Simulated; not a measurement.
Entries from a set of simulations; values are calculated unless marked as measured.

```
4-layer 2H-MoTe2 (2H stacking) in a perpendicular field
1.0
     3.49866    0.00000    0.00000
    -1.74933    3.02993    0.00000
     0.00000    0.00000   42.18606
Te Mo
8 4
Direct
  0.33333 0.66667 0.21334
  0.33333 0.66667 0.29952
  0.00000 0.00000 0.37580
  0.00000 0.00000 0.46191
  0.33333 0.66667 0.53809
  0.33333 0.66667 0.62420
  0.00000 0.00000 0.70048
  0.00000 0.00000 0.78666
  0.00000 0.00000 0.25641
  0.33333 0.66667 0.41885
  0.00000 0.00000 0.58115
  0.33333 0.66667 0.74359
# method: plane-wave DFT, PBE-D3(BJ), built-in PAW (set soft_1); PAW set soft_1 (and 1 further level or step)
# program: unnamed code
# settings of one run: cutoff 420 eV, 18×18×1 k-mesh, Fermi-Dirac occupations, smearing width 0.02585 eV, 4 layers, stack 4-layer 2H-MoTe2 (2H stacking), PAW set soft 1
# cost: 6 runs, 12 min in all on 4 threads of Intel Xeon Platinum 8488C (Sapphire Rapids), shared host (the runs of this entry)
# notes: The program’s warnings: xc potential rough in thin density. Semilocal functionals give gaps that are too small, and excitons are not included. Spin-orbit coupling is left out, which matters for the bands of elements this heavy.
# gap without field: 0.683 eV
# ionisation energy, upper face: 4.63 eV
# electron affinity, upper face: 3.95 eV
# equivalent conductor thickness, atoms held: 25.3 Å
```

[Logs are printed without paths, hosts, clocks, repeated set-up lines and the standing remarks that a program may print on its own settings, such as how far it seeks lower states.]

[Hosts, paths, dates, database ids (printed as entryN), source tags and the programs' standing remarks are cut or masked in the printed files.]

[Maps of the electrostatic potential energy from the program leave out the sawtooth potential of an applied field or a dipole correction, so their vacuum need not be flat; planar profiles and work functions include it.]
